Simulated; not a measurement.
# Zr(0001) / 5.0 Å / 5 layers Hf(0001) / 4.5 Å / Zr(0001) under bias, part 2 of 2

How does Zr(0001) / 5.0 Å / 5 layers Hf(0001) / 4.5 Å / Zr(0001) conduct as the bias rises, and where does the voltage fall?

unnamed code; plane-wave DFT, PBE, PAW files; density and current solved under bias between two reservoirs (Landauer), atoms on ideal sites; PAW set soft_1.

So far. Step 2 (With a voltage probe of 25 meV): The biased cycles converged, and the potential of a lead differs from one period to the next by at most 56 meV, more than the few hundredths of an eV wanted.

**3. Coherent transport alone**

The probe is taken away, which leaves coherent transport: elastic scattering and the film's resonances stay, the loss of phase and energy in the film goes, and states bound in the film are filled by rule, by the side they lie on.

input.yaml reads:

```yaml
crystal:
  lattice:
    - [3.232, 0.0, 0.0]
    - [-1.616, 2.798994105, 0.0]
    - [0.0, 0.0, 79.71884093]
  atoms:
    - { symbol: Zr, position: [0.3333333333, 0.6666666667, 0.0878086023] }
    - { symbol: Zr, position: [0.6666666667, 0.3333333333, 0.1200908077] }
    - { symbol: Zr, position: [0.3333333333, 0.6666666667, 0.1523730132] }
    - { symbol: Zr, position: [0.6666666667, 0.3333333333, 0.1846552186] }
    - { symbol: Zr, position: [0.3333333333, 0.6666666667, 0.2169374241] }
    - { symbol: Zr, position: [0.6666666667, 0.3333333333, 0.2492196295] }
    - { symbol: Zr, position: [0.3333333333, 0.6666666667, 0.2815018349] }
    - { symbol: Zr, position: [0.6666666667, 0.3333333333, 0.3137840404] }
    - { symbol: Zr, position: [0.3333333333, 0.6666666667, 0.3460662458] }
    - { symbol: Zr, position: [0.6666666667, 0.3333333333, 0.3783484512] }
    - { symbol: Hf, position: [0.3333333333, 0.6666666667, 0.4410688815] }
    - { symbol: Hf, position: [0.6666666667, 0.3333333333, 0.4721024515] }
    - { symbol: Hf, position: [0.3333333333, 0.6666666667, 0.5031360215] }
    - { symbol: Hf, position: [0.6666666667, 0.3333333333, 0.5341695915] }
    - { symbol: Hf, position: [0.3333333333, 0.6666666667, 0.5652031616] }
    - { symbol: Zr, position: [0.6666666667, 0.3333333333, 0.6216515488] }
    - { symbol: Zr, position: [0.3333333333, 0.6666666667, 0.6539337542] }
    - { symbol: Zr, position: [0.6666666667, 0.3333333333, 0.6862159596] }
    - { symbol: Zr, position: [0.3333333333, 0.6666666667, 0.7184981651] }
    - { symbol: Zr, position: [0.6666666667, 0.3333333333, 0.7507803705] }
    - { symbol: Zr, position: [0.3333333333, 0.6666666667, 0.7830625759] }
    - { symbol: Zr, position: [0.6666666667, 0.3333333333, 0.8153447814] }
    - { symbol: Zr, position: [0.3333333333, 0.6666666667, 0.8476269868] }
    - { symbol: Zr, position: [0.6666666667, 0.3333333333, 0.8799091923] }
    - { symbol: Zr, position: [0.3333333333, 0.6666666667, 0.9121913977] }
kpoints:
  mp_grid: { grid: [7, 7, 1] }
hamiltonian:
  xc: pbe
  pseudopotentials: { kind: paw, paw: { folder: soft_1 } }
scf:
  occupations: { method: fermi_dirac, width: 0.1 }
  max_iter: 80
output:
  current_voltage:
    leads: [[4, 6], [19, 21]]
    bias: [0.5]
    kmesh: [14, 14]
    de: 0.036
    electrode_ends: [9, 15]
  write_potential: true
  write_density: true
  volumetric_format: npy
```

The run is started by

```
$ dft run input.yaml --threads 4 --pin off --max-ram 15360MiB --backend cpu --events-out ev --progress --plain --runs-dir out
```

Numbers of over 12 decimals in the logs are rounded to 6 here.

Output:

```text
[...]
Crystal: 25 atoms, lattice volume = 721.164 Å³
Basis set: ecut = 420 eV, 14355 PW (Γ)
Bands: 222, of which v1, the nominal top of the filled ones, is band 185 counted from 1 (184 counted from 0)
Symmetry: 6 space group operations
[...]
k-points: 8 of 49 (time reversal used)
[...]
SCF iter   1: F=—  HF=-162294.886734 eV  |F-HF|=—  |Δ(HF+E_count)|=         —  Δρ=4.00e-2  dr2=1.59e3  ethr=3.10e-3  ⟨swp⟩=9.0  Hψ=6841  notcnv=0
[...]
SCF iter  13: F=-162283.525906 eV  HF=-162283.525906 eV  |F-HF|=7.82e-8  |Δ(HF+E_count)|=   4.09e-7  Δρ=1.68e-6  dr2=9.23e-8  ethr=2.70e-11  ⟨swp⟩=31.8  Hψ=14216  notcnv=0
SCF 1 converged in 13 iterations: F = -162283.525906 eV  dr2 = 9.23e-8
[...]
bias +0 V, iteration  1: dr2 2.98e-1 eV, mean Fermi level 11.0827 eV
bias +0 V, iteration  2: dr2 2.88e-3 eV, mean Fermi level 11.0837 eV
bias +0 V, iteration  3: dr2 4.39e-4 eV, mean Fermi level 11.0847 eV
bias +0 V, iteration  4: dr2 2.07e-4 eV, mean Fermi level 11.0851 eV
bias +0 V, iteration  5: dr2 1.00e-5 eV, mean Fermi level 11.0852 eV
bias +0 V, iteration  6: dr2 4.31e-6 eV, mean Fermi level 11.0853 eV
bias +0 V, iteration  7: dr2 5.29e-7 eV, mean Fermi level 11.0854 eV
bias +0 V, iteration  8: dr2 2.33e-8 eV, mean Fermi level 11.0855 eV
bias +0.5 V, iteration  1: dr2 1.08e3 eV, mean Fermi level 11.0532 eV
bias +0.5 V, iteration  2: dr2 1.64e2 eV, mean Fermi level 11.0907 eV
bias +0.5 V, iteration  3: dr2 7.15e0 eV, mean Fermi level 11.0907 eV
bias +0.5 V, iteration  4: dr2 1.40e-2 eV, mean Fermi level 11.0916 eV
bias +0.5 V, iteration  5: dr2 3.41e-3 eV, mean Fermi level 11.0921 eV
bias +0.5 V, iteration  6: dr2 1.27e-3 eV, mean Fermi level 11.0921 eV
bias +0.5 V, iteration  7: dr2 1.28e-4 eV, mean Fermi level 11.0922 eV
bias +0.5 V, iteration  8: dr2 3.13e-5 eV, mean Fermi level 11.0922 eV
bias +0.5 V, iteration  9: dr2 1.92e-6 eV, mean Fermi level 11.0922 eV
bias +0.5 V, iteration 10: dr2 2.36e-7 eV, mean Fermi level 11.0922 eV
bias +0.5 V, iteration 11: dr2 2.05e-8 eV, mean Fermi level 11.0922 eV
transmission: 146 of 1392 steps passed
transmission: 286 of 1392 steps passed
[...]
transmission: 1392 of 1392 steps passed
[...]
SCF converged after 13 iterations
Free energy (F): -162283.525906 eV
[...]
Internal energy: -162282.410528 eV  (E = F + TS)
E sigma→0 (E₀):  -162282.968217 eV
Entropy (-TS):   -1.115378 eV (-44.615 meV/atom)
Fermi energy:    11.088191 eV
[...]
--- Band table (eV; the first three rows and the last of 8) ---
  k-point 0: bands = [... 181 lower, 11.7934, 11.7937, 11.7937, 11.8544, 11.8655, 11.8655, 11.8677, 11.8682, ... 33 higher]
  k-point 1: bands = [... 181 lower, 11.2423, 11.3418, 11.3588, 11.3616, 11.4263, 11.4290, 11.4492, 11.5657, ... 33 higher]
  k-point 2: bands = [... 181 lower, 10.6237, 10.7657, 10.8511, 11.0328, 11.0329, 11.1567, 11.2109, 11.3581, ... 33 higher]
  k-point 7: bands = [... 181 lower, 10.4293, 10.7753, 10.8372, 10.8559, 10.8920, 10.9407, 10.9447, 10.9785, ... 33 higher]
--- Current–voltage curve ---
[...]
electrodes : end at 30.16 and 49.56 Å
  density    : 368 bands, filled at a thermal energy of 1.000e-1 eV; current at 300 K
[...]
At 0 V the conductance is 3.8406e-6 S, 4.2455e13 S/m².
  At 0.5 V, more electrons lie in bound states, which couple to no lead and are filled by their side, than have moved since 0 V: before a thin film that holds them the field can be low. See output.current_voltage.electrode_ends.
```

Elapsed: 14 min, on 4 threads of Arm Neoverse V1, shared host; peak memory 5.6 GiB.

Numbers from this step:

```yaml
conductance_at_0_v: 4.25e13 S/m²
conductance_at_0_v_per_cell: 0.04957 G₀
current_at_0p5_v: 8.44e-7 A
voltage_drop_at_0p5_v: 0.4828 V
i_v_at_the_lowest_positive_bias_per_cell: 0.02179 G₀
```

Cell area 9.046 Å². The current through one cell, I by bias:

| bias (V) | current through one cell, I (μA) |
| --- | --- |
| 0.000 | 0 |
| 0.500 | 0.844 |

Curves for up to five of the biases; the window between the two Fermi levels is ±V/2. Table of transmission per spin, zone mean by energy, zero at the mean Fermi level; read off at these points:

```csv
energy (eV),0 V,0.5 V
-0.540,-,0.0541
-0.504,-,0.0517
-0.432,-,0.0532
-0.396,-,0.0438
-0.324,-,0.0142
-0.288,0.0319,0.0203
-0.216,0.0496,0.00765
-0.180,0.0254,0.0103
-0.144,0.0614,0.0244
-0.072,0.0484,0.0251
-0.036,0.0420,0.00492
0.000,0.0421,0.00425
0.036,0.0836,0.0362
0.072,0.0627,0.0322
0.144,0.0963,0.0207
0.180,0.144,0.0100
0.216,0.0807,0.0247
0.288,0.123,0.0553
0.324,-,0.0444
0.396,-,0.0224
0.432,-,0.0333
0.504,-,0.0851
0.540,-,0.0591
```

The open channels of the leads at 0 V, zone mean by energy, zero at the Fermi level:

```
energy (eV)  channels left  channels right
     -0.288          0.383           0.383
     -0.252          0.383           0.383
     -0.216          0.444           0.444
     -0.180          0.490           0.490
     -0.144          0.612           0.612
     -0.108          0.490           0.490
     -0.072          0.459           0.490
     -0.036          0.490           0.490
      0.000          0.551           0.551
      0.036          0.704           0.704
      0.072          0.832           0.837
      0.108          0.837           0.837
      0.144           1.02            1.02
      0.180           1.14            1.14
      0.216           1.33            1.33
      0.252           1.27            1.27
      0.288           1.23            1.23
```

The Hartree potential energy less that at 0 V, planar mean, 0.5 V by z:

```
z (Å)  Hartree potential energy less that at 0 V, planar mean, 0.5 V (eV)
    0                                                             0.00444
    5                                                               0.257
   10                                                               0.256
   15                                                               0.256
   20                                                               0.251
   25                                                               0.247
   30                                                               0.248
   35                                                              0.0771
   40                                                             -0.0735
   45                                                              -0.125
   50                                                              -0.230
   55                                                              -0.235
   60                                                              -0.234
   65                                                              -0.242
   70                                                              -0.243
   75                                                              -0.238
```

The conductance at 0 V is 4.2e13 S/m², 7.5 % under the 4.6e13 S/m² of the last finished run.

**4. What came out**

| Item | Value |
| --- | --- |
| conductance at 0 V, with the probe | 4.6e13 S/m² |
| current density at 0.5 V, with the probe | 2.04e13 A/m² |
| voltage drop at 0.5 V, with the probe | 0.457 V |

**Reading.** With the voltage probe the junction passes 2.0e13 A/m² at 0.5 V and has a conductance of 4.6e13 S/m² at 0 V. With 0.054 G0 per surface cell the junction lies between tunnelling and contact. 91.4 % of the bias falls between the cuts in the two leads at 0.5 V, the rest at the reservoirs. The leads' potential fails to repeat by up to 56 meV, more than the few hundredths of an eV wanted. On every other k-point the current with the probe differs by up to 4.6 % (at 0.5 V), a sign, though no proof, that the mesh serves. On every other k-point the current without the probe differs by up to 11 % (at 0.5 V), so the mesh isn't converged. There the estimate for unresolved edges and levels reaches 0.29 times the current. With the voltage probe the current at 0.5 V is 2.19 times that of coherent transport alone; a probe lets electrons enter the film and leave at another wavevector and energy, and it also changes the film's filling under bias. Spin-orbit coupling is left out, which matters for Hf. Hf(0001) is stretched by 1.1 % in plane to fit Zr(0001), at its own atomic volume.

[Logs are printed without paths, hosts, clocks, repeated set-up lines and the standing remarks that a program may print on its own settings, such as how far it seeks lower states.]

[Hosts, paths, dates, database ids (printed as entryN), source tags and the programs' standing remarks are cut or masked in the printed files.]
